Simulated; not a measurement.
Records of electronic-structure calculations.

Simulated STM of 1T-TiSTe, 2 layers, AB. The cell holds 6 atoms: 2 Te, 2 Ti and 2 S. Its edges and angles: a = 3.594 Å, b = 3.594 Å, c = 26.608 Å, α = 90.0°, β = 90.0°, γ = 120.0°. Vacuum lies along c. The calculation used plane-wave DFT, r2SCAN-D4, built-in PAW; Tersoff-Hamann images (and 1 further level or step), with cutoff 500 eV, 18×18×1 k-mesh, smearing width 0.05 eV, surface 1T-TiSTe, 2 layers, AB, biases (-0.8, -2, -3, 0.8, 2, 3) V, heights (2.5, 4) Å in one of its runs. The work function is 5.14 eV and the filled states, sample bias -0.8 V, setpoint the mean density at 2.5 Å are corrugation 0.84 Å, highest over S. The filled states, sample bias -0.8 V, setpoint the mean density at 4 Å are corrugation 0.20 Å, highest over S. The filled states, sample bias -2 V, setpoint the mean density at 2.5 Å are corrugation 0.76 Å, highest over S and the filled states, sample bias -2 V, setpoint the mean density at 4 Å are corrugation 0.22 Å, highest over S. The filled states, sample bias -3 V, setpoint the mean density at 2.5 Å are corrugation 0.85 Å, highest over S. The filled states, sample bias -3 V, setpoint the mean density at 4 Å are corrugation 0.27 Å, highest over S, the empty states, sample bias +0.8 V, setpoint the mean density at 2.5 Å are corrugation 0.57 Å, highest over S and the empty states, sample bias +0.8 V, setpoint the mean density at 4 Å are corrugation 0.32 Å, highest over S. The empty states, sample bias +2 V, setpoint the mean density at 2.5 Å are corrugation 0.66 Å, highest over S, the empty states, sample bias +2 V, setpoint the mean density at 4 Å are corrugation 0.19 Å, highest over S and the empty states, sample bias +3 V, setpoint the mean density at 2.5 Å are corrugation 0.39 Å, highest over S. The empty states, sample bias +3 V, setpoint the mean density at 4 Å are corrugation 0.073 Å, highest over S. It took 4 runs, 2.8 min in all on 4 threads of Intel Xeon Platinum 8488C (Sapphire Rapids), shared host (the runs of this entry). The bright spots lie over S in the filled states and over S in the empty states, with corrugations from 0.073 to 0.85 Å. Between 3 and 5 Å the density falls as exp(−2κz) with κ from 1.00 to 1.47 Å⁻¹, so the current drops by a factor of 7.3 to 19 per ångström. The program's warnings: published levels not confirmed and xc potential rough in thin density. The main runs have no spin polarisation; a magnetic state could lie lower and would change these results. Spin-orbit coupling is left out, which matters for the bands of elements this heavy.

```xyz
6
Lattice="3.5945 0.0000 0.0000 -1.7972 3.1129 0.0000 0.0000 0.0000 26.6079" Properties=species:S:1:pos:R:3
Te    1.7972    1.0376    8.5000
Ti    0.0000    0.0000   10.3673
S     0.0000    2.0753   11.5805
Te    0.0000    0.0000   15.0318
Ti    0.0000    2.0753   16.9037
S     1.7972    1.0376   18.1079
```

[Logs are printed without paths, hosts, clocks, repeated set-up lines and the standing remarks that a program may print on its own settings, such as how far it seeks lower states.]

[Hosts, paths, dates, database ids (printed as entryN), source tags and the programs' standing remarks are cut or masked in the printed files.]
